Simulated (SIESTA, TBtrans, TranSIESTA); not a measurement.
# Transport through 7 atomic layers of Si(001) between NiSi2(001) leads (relaxed at zero bias, lead layers held), part 2 of 5

Aim: how much does the transmission of 7 atomic layers of Si(001) between NiSi2(001) leads (relaxed at zero bias, lead layers held) hang on the level of theory, and what does each level cost? The current runs along the third cell vector; the first and last atoms are layers of the leads.

SIESTA 5.4.2, TranSIESTA 5.4.2 and TBtrans 5.4.2; PBE, numerical atomic orbitals (DZP), PseudoDojo norm-conserving files converted to PSML; other levels are named step by step (the session's first sound run).

So far. Step 2 (Relaxation with the leads held): The path lists 8 of the run's 9 geometries; the energy of the last one is missing from the table. From the first geometry to the last the energy changes by -0.390 eV. Step 3 (One principal layer of the lead): SIESTA lists orbital radii in bohr. The longest on the lead's atoms, 6.84 bohr, is 3.62 Å, so two such orbitals overlap up to 7.24 Å; the nearest atoms of layers two apart are 12.39 Å apart.

### 4. Self-consistent junction, 0 V, case PBE, DZP

This step: PBE, numerical atomic orbitals (DZP), PseudoDojo norm-conserving files converted to PSML; open system by non-equilibrium Green functions (TranSIESTA 5.4.2).

System of this step: 7 atomic layers of Si(001) between NiSi2(001) leads as built, then relaxed. The cell holds 45 atoms: 12 Ni and 33 Si. Its edges and angles: a = 3.847 Å, b = 3.847 Å, c = 43.805 Å, α = 90.0°, β = 90.0°, γ = 90.0°. Regions: left electrode layer, 12 atoms (4 Ni and 8 Si); scattering region, 21 atoms (4 Ni and 17 Si); right electrode layer, 12 atoms (4 Ni and 8 Si). The structure's axis is c.

The scattering region is made self-consistent with the leads attached; the density comes from a contour in the complex plane, and the charge is free to flow in or out.

DEV.fdf

```
SystemLabel DEV
NumberOfAtoms 45
NumberOfSpecies 2
%block ChemicalSpeciesLabel
  1 28 Ni
  2 14 Si
%endblock ChemicalSpeciesLabel
LatticeConstant 1.0 Ang
%block LatticeVectors
  3.846661 0.000000 0.000000
  0.000000 3.846661 0.000000
  0.000000 0.000000 43.805500
%endblock LatticeVectors
AtomicCoordinatesFormat Ang
%block AtomicCoordinatesAndAtomicSpecies
  0.000000 0.000000 0.680000 1
  1.923330 0.000000 2.040000 2
  0.000000 1.923330 2.040000 2
  1.923330 1.923330 3.400000 1
  1.923330 0.000000 4.760000 2
  0.000000 1.923330 4.760000 2
  0.000000 0.000000 6.120000 1
  1.923330 0.000000 7.480000 2
  0.000000 1.923330 7.480000 2
  1.923330 1.923330 8.840000 1
  1.923330 0.000000 10.200000 2
  0.000000 1.923330 10.200000 2
  -0.000002 -0.000003 11.535065 1
  1.923330 -0.000000 12.866515 2
  -0.000000 1.923330 12.869638 2
  1.923330 1.923330 14.233644 1
  1.923330 -0.000000 15.463490 2
  -0.000000 1.923330 15.668249 2
  -0.000000 -0.000000 17.168722 2
  1.923330 -0.000000 18.561475 2
  1.923330 1.923330 19.891991 2
  -0.000000 1.923330 21.222854 2
  -0.000000 -0.000000 22.553703 2
  1.923330 -0.000000 23.884367 2
  1.923330 1.923330 25.276800 2
  1.923330 -0.000000 26.983583 2
  -0.000000 1.923330 26.778207 2
  -0.000000 -0.000000 28.212934 1
  1.923330 -0.000000 29.587481 2
  -0.000000 1.923330 29.584887 2
  1.923330 1.923330 30.923169 1
  1.923330 -0.000000 32.267217 2
  -0.000000 1.923330 32.270081 2
  0.000000 0.000000 33.605500 1
  1.923330 0.000000 34.965500 2
  0.000000 1.923330 34.965500 2
  1.923330 1.923330 36.325500 1
  1.923330 0.000000 37.685500 2
  0.000000 1.923330 37.685500 2
  0.000000 0.000000 39.045500 1
  1.923330 0.000000 40.405500 2
  0.000000 1.923330 40.405500 2
  1.923330 1.923330 41.765500 1
  1.923330 0.000000 43.125500 2
  0.000000 1.923330 43.125500 2
%endblock AtomicCoordinatesAndAtomicSpecies
XC.Functional GGA
XC.Authors PBE
PAO.BasisSize DZP
PAO.EnergyShift 0.01 Ry
PAO.SplitNorm 0.15
Mesh.Cutoff 300 Ry
ElectronicTemperature 300 K
Spin non-polarized
MaxSCFIterations 200
SCF.MustConverge true
SCF.DM.Tolerance 0.002
SCF.H.Tolerance 0.03 eV
TS.SCF.DM.Tolerance 0.0001
TS.SCF.H.Tolerance 2.205e-04 Ry
SCF.Mixer.Method Pulay
SCF.Mixer.Weight 0.05
SCF.Mixer.History 10
WriteMullikenPop 1
%block kgrid.MonkhorstPack
  8 0 0 0.0
  0 8 0 0.0
  0 0 2 0.0
%endblock kgrid.MonkhorstPack
%block TS.Elecs
  Left
  Right
%endblock TS.Elecs
%block TS.Elec.Left
  HS ELEC.TSHS
  DM-init bulk
  chemical-potential Left
  semi-inf-direction -A3
  electrode-position 1
  bulk true
  Eta 0.0001 eV
  Out-of-core true
  tbt.Out-of-core false
%endblock TS.Elec.Left
%block TS.Elec.Right
  HS ELEC.TSHS
  DM-init bulk
  chemical-potential Right
  semi-inf-direction +A3
  electrode-position end -1
  bulk true
  Eta 0.0001 eV
  Out-of-core true
  tbt.Out-of-core false
%endblock TS.Elec.Right
%block TS.ChemPots
  Left
  Right
%endblock TS.ChemPots
%block TS.ChemPot.Left
  mu V/2
  contour.eq
    begin
      C-Left
      T-Left
    end
%endblock TS.ChemPot.Left
%block TS.Contour.C-Left
  part circle
  from -130.0 eV + V/2 to -10 kT + V/2
  points 40
  method g-legendre
%endblock TS.Contour.C-Left
%block TS.Contour.T-Left
  part tail
  from prev to inf
  points 10
  method g-fermi
%endblock TS.Contour.T-Left
%block TS.ChemPot.Right
  mu -V/2
  contour.eq
    begin
      C-Right
      T-Right
    end
%endblock TS.ChemPot.Right
%block TS.Contour.C-Right
  part circle
  from -130.0 eV - V/2 to -10 kT - V/2
  points 40
  method g-legendre
%endblock TS.Contour.C-Right
%block TS.Contour.T-Right
  part tail
  from prev to inf
  points 10
  method g-fermi
%endblock TS.Contour.T-Right
TS.Elecs.Neglect.Principal true
TS.Contours.Eq.Pole 2.5 eV
%block TS.Contours.nEq
  neq
%endblock TS.Contours.nEq
%block TS.Contour.nEq.neq
  part line
  from -|V|/2 - 5 kT to |V|/2 + 5 kT
  delta 0.02 eV
  method mid-rule
%endblock TS.Contour.nEq.neq
Diag.ParallelOverK true
SaveElectrostaticPotential true
DM.UseSaveDM true
SolutionMethod transiesta
TS.Voltage 0 eV
TS.SCF.dQ.Converge false
TS.Contours.nEq.Eta 0.005 eV
```

The run is started by

```sh
$ OMP_NUM_THREADS=1 mpirun -n 8 siesta DEV.fdf > dzp.scf0.out
```

Log:

```text
[set-up: chosen lines alone; mixer, timer, moment and ruler lines and repeats of a warning are left out throughout]
                           *  WELCOME TO SIESTA  *
reinit: Reading from file DEV.fdf
reinit: System Label: DEV
Semicore shell(s) with  8 electrons included in the valence for Ni
# WARNING: This information might be incomplete!
siesta: System type = bulk
initatomlists: Number of atoms, orbitals, and projectors:     45   657   810
redata: Spin configuration                          = none
redata: Mesh Cutoff                                 =   300.0000 Ry
redata: Max. number of SCF Iter                     =      200
Total number of electrons:   348.000000
siesta: k-grid: Number of k-points = 77
Electrode: Left has very few k-points in the semi-infinite direction, at least 20 is recommended.
ts: Voltage                                         =    0.0000 Volts
ts: Electronic temperature                          =  300.000000 K
ts: Solution method                                 =    BTD
ts:           >> Electrodes <<
ts: >> Left
ts:   Semi-infinite direction for electrode         = negative wrt. E3
ts:   Chemical shift                                =    0.000000 eV
ts:   Electronic temperature                        =  300.000000 K
ts:   Bulk H, S in electrode region                 =    T
ts: >> Right
ts:   Semi-infinite direction for electrode         = positive wrt. E3
ts:   Chemical shift                                =    0.000000 eV
ts:   Electronic temperature                        =  300.000000 K
ts:   Bulk H, S in electrode region                 =    T
ts:            >> Residual contour <<
ts:    Number of poles                              =   16
ts:          >> Equilibrium contour <<
 Left principal cell is perfect!
 Right principal cell is perfect!
Attempting to read DM, EDM from TSDE file... Failed...
Attempting to read DM from file... Failed...
transiesta: Initialization run using siesta
InitMesh: MESH = 48 x 48 x 480 = 1105920
InitMesh: Mesh cutoff (required, used) =   300.000   331.839 Ry
[...]
iscf     Eharris(eV)        E_KS(eV)     FreeEng(eV)     dDmax    Ef(eV) dHmax(eV)
   scf:    1   -56088.497904   -57801.191094   -57801.230405  1.705064 -2.744256260.608411
   scf:    2    67823.439632   -18462.852812   -18462.907200  1.586864  1.597682**********
   scf:    3   -62384.004455   -58256.904096   -58256.947340  1.710478 -2.887830174.058442
   scf:    4   -58496.522753   -58508.725547   -58508.759285  0.219996 -2.686629 29.719459
   scf:    5   -58477.217244   -58519.309564   -58519.333010  0.119863 -2.933663 89.516597
   scf:    6   -58520.331784   -58531.650228   -58531.674820  0.056046 -3.015092 76.777000
   scf:    7   -58575.904171   -58560.080739   -58560.101891  0.082444 -3.421329 59.943742
   scf:    8   -58574.931847   -58568.161884   -58568.183272  0.019342 -3.514942 46.915888
   scf:    9   -58581.133046   -58575.603757   -58575.628447  0.015682 -3.616073 28.683164
   scf:   10   -58580.900885   -58579.664855   -58579.698718  0.015145 -3.716166  5.137617
   scf:   11   -58579.792622   -58579.842841   -58579.879306  0.009648 -3.745377  2.028605
   scf:   12   -58580.098868   -58579.996376   -58580.033641  0.031686 -3.766355  3.477668
[... 47 further cycles ...]
ts-scf:   39   -70929.941979   -70931.838505   -70931.838505  0.016992 -3.754500  1.631899
ts-q:         D        E1        C1        E2        C2         dQ
ts-q:   138.137   102.143     1.894   102.143     1.812 -0.146E-01
ts-scf:   40   -70932.680397   -70932.267159   -70932.267159  0.005444 -3.754500  0.356780
ts-q:   138.145   102.143     1.901   102.143     1.811 -0.485E-03
ts-scf:   41   -70932.637870   -70932.454711   -70932.454711  0.002037 -3.754500  0.282746
ts-q:   138.145   102.143     1.896   102.143     1.809 -0.726E-02
ts-scf:   42   -70932.242686   -70932.348963   -70932.348963  0.001750 -3.754500  0.021747
ts-q:   138.146   102.143     1.895   102.143     1.809 -0.678E-02
ts-scf:   43   -70932.351099   -70932.350038   -70932.350038  0.000553 -3.754500  0.011057
ts-q:   138.148   102.143     1.895   102.143     1.808 -0.635E-02
ts-scf:   44   -70932.354902   -70932.352478   -70932.352478  0.000377 -3.754500  0.028727
ts-q:   138.149   102.143     1.894   102.143     1.807 -0.719E-02
ts-scf:   45   -70932.312722   -70932.332597   -70932.332597  0.000547 -3.754500  0.007857
ts-q:   138.149   102.143     1.894   102.143     1.807 -0.756E-02
ts-scf:   46   -70932.321478   -70932.327036   -70932.327036  0.000181 -3.754500  0.026940
ts-q:   138.149   102.143     1.895   102.143     1.807 -0.683E-02
ts-scf:   47   -70932.342736   -70932.334899   -70932.334899  0.000241 -3.754500  0.008204
ts-q:   138.149   102.143     1.894   102.143     1.807 -0.711E-02
ts-scf:   48   -70932.324881   -70932.329888   -70932.329888  0.000208 -3.754500  0.007105
ts-q:   138.149   102.143     1.894   102.143     1.807 -0.707E-02
ts-scf:   49   -70932.330134   -70932.330012   -70932.330012  0.000077 -3.754500  0.003494
ts-q:   138.149   102.143     1.894   102.143     1.807 -0.700E-02
ts-scf:   50   -70932.332306   -70932.331160   -70932.331160  0.000091 -3.754500  0.001393
SCF Convergence by DM+H criterion
max |DM_out - DM_in|         :     0.0000909192
max |H_out - H_in|      (eV) :     0.0013928661
     Q(TS) - Q(dev)          :    -0.0070033488
SCF cycle converged after 50 iterations
[...]
siesta: E_KS(eV) =           -58583.5000
[...]
Max    3.664299    constrained
[...]
Max    3.664299    constrained
[...]
transiesta: Charge distribution, target =    348.00000
Total charge                  [Q]  :    347.99300
Device                        [D]  :    138.14927
Left                          [E1] :   102.14271
Left                 / device [C1] :     1.89440
Right                         [E2] :   102.14271
Right                / device [C2] :     1.80662
Other                         [O]  :      1.85729
Excess charge                [dQ]  : -7.00335E-03
[...]
siesta: Final energy (eV):
siesta:  Band Struct. =   -9760.557417
siesta:       Kinetic =   27212.016627
siesta:       Hartree =   89210.849862
siesta:         Edftu =       0.000000
siesta:       Eso     =       0.000000
siesta:    Ext. field =       0.000000
siesta:         Exch. =   -7874.799766
siesta:         Corr. =    -544.567135
siesta:     Bulk bias =       0.000000
siesta:   Exch.-corr. =   -8419.366901
siesta:  Ion-electron = -206644.930075
siesta:       Ion-ion =   40057.930439
siesta:       Ekinion =       0.000000
siesta: D3 dispersion =       0.000000
siesta:         Total =  -58583.500047
ts:         E-dN  =       0.000000
ts:     Band Stru =   -3504.061176
ts:       Kinetic =    9340.273868
ts:      Ion-elec = -201122.018428
ts:         Total =  -70932.331160
siesta:         Fermi =      -3.754500
[...]
WARNING: BASIS_ENTHALPY and BASIS_HARRIS_ENTHALPY files are deprecated. They will be removed in future releases.
[...]
Job completed
Job completed
```

Run time: 12 min. Hardware: 8 MPI ranks of AMD EPYC 7B13 (Zen 3), shared host; peak memory 3 GiB.

Numbers from this step:

- orbitals: 657
- excess charge of the open region: -0.007 e

The open region is not held to a fixed charge; it ends 0.007 electron under neutrality, which is small.

### 5. T(E) at 0 V, case PBE, DZP

This step: PBE, numerical atomic orbitals (DZP), PseudoDojo norm-conserving files converted to PSML; open system by non-equilibrium Green functions (TBtrans 5.4.2).

T(E) comes from the Green function of the saved Hamiltonian with both leads attached, energy by energy.

TBT.fdf

```
TS.Voltage 0 eV
%block TBT.k
  14 0 0 0.0
  0 14 0 0.0
  0 0 1 0.0
%endblock TBT.k
%block TBT.Contour.line
  from -1.02 eV to 1.02 eV
  delta 0.04 eV
  method mid-rule
%endblock TBT.Contour.line
TBT.T.Bulk true
TBT.DOS.Gf true
TBT.T.Eig 0
TBT.Elecs.Eta 0.0001 eV
%include DEV.fdf
```

The run is started by

```sh
$ OMP_NUM_THREADS=1 mpirun -n 8 tbtrans TBT.fdf > dzp.tbt0.out
```

Log:

```text
[set-up: chosen lines alone; mixer, timer, moment and ruler lines and repeats of a warning are left out throughout]
                           *  WELCOME TO TBtrans  *
reinit: Reading from file TBT.fdf
reinit: System Label: DEV
tbt: Number of transport k-points = 100
tbt: Electronic temperature (reference)             =  300.0000 K
tbt: No applied bias
tbt:           >> Electrodes <<
tbt: >> Left
tbt:   Chemical shift                               =    0.000000 eV
tbt:   Electronic temperature                       =  300.000000 K
tbt:   Electrode self-energy imaginary Eta          =  0.1000E-03 eV
tbt: >> Right
tbt:   Chemical shift                               =    0.000000 eV
tbt:   Electronic temperature                       =  300.000000 K
tbt:   Electrode self-energy imaginary Eta          =  0.1000E-03 eV
ts:              >> TBtrans contour <<
 Left principal cell is perfect!
 Right principal cell is perfect!
Region (21): [A]-device
  [ 13 -- 33 ]
  [ 1 -- 12 ]
  [ 13 -- 19 ]
  [ 34 -- 45 ]
Region (3): [TRI] device region
tbt: [memory] sum of electrode and sparse: 25.401 MB
tbt: Estimated file size of DEV.TBT.nc: 12.851 MB
[...]
Currents (ensure entire Fermi function window):
Left -> Right, V [V] / I [A]:  0.00000     V /  0.00000     A
Left -> Right, V [V] / P [W]:  0.00000     V /  0.00000     W
```

The job ended after 3.3 min (8 MPI ranks; peak memory 0.61 GiB).

Numbers from this step:

```
transmission at the Fermi level : 0.1235
open channels of the lead       : 0.9840
conductance                     : 0.1402 G₀
conductance per area            : 7.34e13 S/m²
```

One spin. Transmission against energy, zero at the Fermi level:

```csv
energy (eV),transmission
-1.000,0.190
-0.960,0.180
-0.880,0.163
-0.840,0.158
-0.800,0.152
-0.720,0.138
-0.680,0.130
-0.640,0.123
-0.560,0.111
-0.520,0.104
-0.440,0.0879
-0.400,0.0817
-0.360,0.0688
-0.280,0.109
-0.240,0.111
-0.200,0.115
-0.120,0.164
-0.080,0.162
-0.040,0.151
0.000,0.124
0.040,0.147
0.080,0.151
0.120,0.117
0.200,0.134
0.240,0.125
0.280,0.130
0.360,0.153
0.400,0.177
0.440,0.203
0.520,0.239
0.560,0.247
0.640,0.217
0.680,0.233
0.720,0.240
0.800,0.270
0.840,0.270
0.880,0.298
0.960,0.369
1.000,0.418
```

At the mean Fermi level; k in fractions of b1, b2. Transmission by k, the first 40 of 100 rows:

| k1 | k2 | weight | t |
| --- | --- | --- | --- |
| -0.4286 | 0 | 0.0102 | 1.72e-11 |
| -0.3571 | 0 | 0.0102 | 7.28e-5 |
| -0.2857 | 0 | 0.0102 | 0.001914 |
| -0.2143 | 0 | 0.0102 | 0.1035 |
| -0.1429 | 0 | 0.0102 | 0.1044 |
| -0.07143 | 0 | 0.0102 | 0.2504 |
| 0 | 0 | 0.005102 | 1.238 |
| 0.5 | 0 | 0.005102 | 7.67e-12 |
| -0.4286 | 0.07143 | 0.0102 | 4.26e-10 |
| -0.3571 | 0.07143 | 0.0102 | 1.34e-10 |
| -0.2857 | 0.07143 | 0.0102 | 0.003343 |
| -0.2143 | 0.07143 | 0.0102 | 0.01947 |
| -0.1429 | 0.07143 | 0.0102 | 0.04592 |
| -0.07143 | 0.07143 | 0.0102 | 0.3467 |
| 0 | 0.07143 | 0.0102 | 0.2407 |
| 0.07143 | 0.07143 | 0.0102 | 0.3467 |
| 0.1429 | 0.07143 | 0.0102 | 0.04592 |
| 0.2143 | 0.07143 | 0.0102 | 0.01947 |
| 0.2857 | 0.07143 | 0.0102 | 0.003343 |
| 0.3571 | 0.07143 | 0.0102 | 1.34e-10 |
| 0.4286 | 0.07143 | 0.0102 | 4.26e-10 |
| 0.5 | 0.07143 | 0.0102 | 5.29e-10 |
| -0.4286 | 0.1429 | 0.0102 | 1.07e-9 |
| -0.3571 | 0.1429 | 0.0102 | 3.00e-6 |
| -0.2857 | 0.1429 | 0.0102 | 2.19e-9 |
| -0.2143 | 0.1429 | 0.0102 | 0.04192 |
| -0.1429 | 0.1429 | 0.0102 | 0.09156 |
| -0.07143 | 0.1429 | 0.0102 | 0.05925 |
| 0 | 0.1429 | 0.0102 | 0.1708 |
| 0.07143 | 0.1429 | 0.0102 | 0.05925 |
| 0.1429 | 0.1429 | 0.0102 | 0.09156 |
| 0.2143 | 0.1429 | 0.0102 | 0.04192 |
| 0.2857 | 0.1429 | 0.0102 | 2.19e-9 |
| 0.3571 | 0.1429 | 0.0102 | 3.00e-6 |
| 0.4286 | 0.1429 | 0.0102 | 1.07e-9 |
| 0.5 | 0.1429 | 0.0102 | 6.74e-10 |
| -0.4286 | 0.2143 | 0.0102 | 7.38e-11 |
| -0.3571 | 0.2143 | 0.0102 | 5.76e-4 |
| -0.2857 | 0.2143 | 0.0102 | 0.02162 |
| -0.2143 | 0.2143 | 0.0102 | 0.3402 |

Mulliken DOS an atom, one spin over height of the atomic layer and energy from the Fermi level.

Ten even steps from '_' (0.02 states/eV) to '@' (1.80 states/eV), each cell a mean:
```
..::::--::::....____....______..
..........__________..________..
________________________________
..______________________________
..__......__________......______
..______________________________
..______________________________
..__..__________::::----@@++@@++
..__..__________________________
..__________________________..__
________________________________
..______________________________
____________________________..__
________________________________
________________________________
________________________________
________________________________
________________________________
________________________________
________________________________
________________________________
________________________________
```
Columns: height of the atomic layer (Å) from 11.5 to 32.3 (not evenly spaced); rows upwards: energy from the Fermi level (eV) from -1 to 1.

One spin. Table of open channels of the lead by energy, zero at the Fermi level:

| energy (eV) | open channels of the lead |
| --- | --- |
| -1.000 | 1.24 |
| -0.920 | 1.12 |
| -0.800 | 0.994 |
| -0.720 | 0.872 |
| -0.600 | 0.954 |
| -0.520 | 0.933 |
| -0.440 | 0.831 |
| -0.320 | 0.895 |
| -0.240 | 0.841 |
| -0.160 | 1.00 |
| -0.040 | 0.943 |
| 0.000 | 0.984 |
| 0.040 | 1.02 |
| 0.160 | 1.23 |
| 0.240 | 1.21 |
| 0.320 | 1.37 |
| 0.440 | 1.43 |
| 0.520 | 1.51 |
| 0.600 | 1.53 |
| 0.720 | 1.56 |
| 0.800 | 1.82 |
| 0.920 | 2.02 |
| 1.000 | 1.90 |

One spin; device region. Density of states, device against energy, zero at the Fermi level; read off at these points:

| energy (eV) | density of states, device (states/eV) |
| --- | --- |
| -1.000 | 1.65 |
| -0.920 | 1.64 |
| -0.800 | 1.70 |
| -0.720 | 1.32 |
| -0.600 | 1.50 |
| -0.520 | 1.37 |
| -0.440 | 1.25 |
| -0.320 | 2.49 |
| -0.240 | 2.43 |
| -0.160 | 1.84 |
| -0.040 | 1.88 |
| 0.000 | 2.30 |
| 0.040 | 2.09 |
| 0.160 | 2.70 |
| 0.240 | 3.49 |
| 0.320 | 25.3 |
| 0.440 | 2.79 |
| 0.520 | 2.89 |
| 0.600 | 4.23 |
| 0.720 | 2.89 |
| 0.800 | 2.95 |
| 0.920 | 4.22 |
| 1.000 | 9.44 |

The conductance is 0.140 G0. That is a thermal mean; T at the Fermi level itself gives 0.124 G0, and T(E) is not smooth near it. By hand: With G0 = 2e²/h = 77.48 µS, G = 0.140 × 77.48 µS = 10.9 µS, a resistance of 92.1 kΩ a cell. Per area that is a resistance of 0.0136 Ω µm², or 11.7 fΩ m² once the contact resistance of the lead's 0.9904 channels (thermal mean) is taken off.

### 6. Self-consistent junction, 0 V, case periodic cell

This step: PBE, numerical atomic orbitals (DZP), PseudoDojo norm-conserving files converted to PSML; periodic run of the junction (SIESTA 5.4.2).

Changed here: periodic cell. A periodic run needs no contour and no self-energies in its cycle; at zero bias it agrees with the open one where the leads screen well.

DEV.fdf, as its differences from that of step 4:

```diff
@@ -71,6 +71,4 @@
 SCF.MustConverge true
-SCF.DM.Tolerance 0.002
-SCF.H.Tolerance 0.03 eV
-TS.SCF.DM.Tolerance 0.0001
-TS.SCF.H.Tolerance 2.205e-04 Ry
+SCF.DM.Tolerance 0.0001
+SCF.H.Tolerance 0.001 eV
 SCF.Mixer.Method Pulay
@@ -168,5 +166,3 @@
 DM.UseSaveDM true
-SolutionMethod transiesta
-TS.Voltage 0 eV
-TS.SCF.dQ.Converge false
-TS.Contours.nEq.Eta 0.005 eV
+SolutionMethod diagon
+TS.HS.Save true
```

The run is started by

```sh
$ OMP_NUM_THREADS=1 mpirun -n 8 siesta DEV.fdf > periodic.scf0.out
```

Log:

```text
[...]
initatomlists: Number of atoms, orbitals, and projectors:     45   657   810
siesta: k-grid: Number of k-points = 77
Attempting to read DM from file... Failed...
InitMesh: MESH = 48 x 48 x 480 = 1105920
[...]
iscf     Eharris(eV)        E_KS(eV)     FreeEng(eV)     dDmax    Ef(eV) dHmax(eV)
[...]
scf:   24   -58580.156387   -58580.156379   -58580.193248  0.000134 -3.756210  0.003901
   scf:   25   -58580.156391   -58580.156385   -58580.193253  0.000128 -3.756165  0.002613
   scf:   26   -58580.156392   -58580.156388   -58580.193256  0.000051 -3.756112  0.002277
   scf:   27   -58580.156398   -58580.156393   -58580.193260  0.000053 -3.756035  0.000999
[...]
SCF Convergence by DM+H criterion
max |DM_out - DM_in|         :     0.0000533165
max |H_out - H_in|      (eV) :     0.0009989339
SCF cycle converged after 27 iterations
siesta:         Total =  -58580.156393
siesta:         Fermi =      -3.756035
Job completed
```

Wall time 3.7 min (8 MPI ranks); peak memory 3 GiB.

Counted from each run's Fermi level, the end layer's on-site energies lie 0.015 eV from those of the bulk electrode, a small step on average.

[end of part 2 of 5]

[Logs are printed without paths, hosts, clocks, repeated set-up lines and the standing remarks that a program may print on its own settings, such as how far it seeks lower states.]

[Hosts, paths, dates, database ids (printed as entryN), source tags and the programs' standing remarks are cut or masked in the printed files.]

[The hand estimate by Mott's formula is printed only where it lies within 25 % of the full integral.]
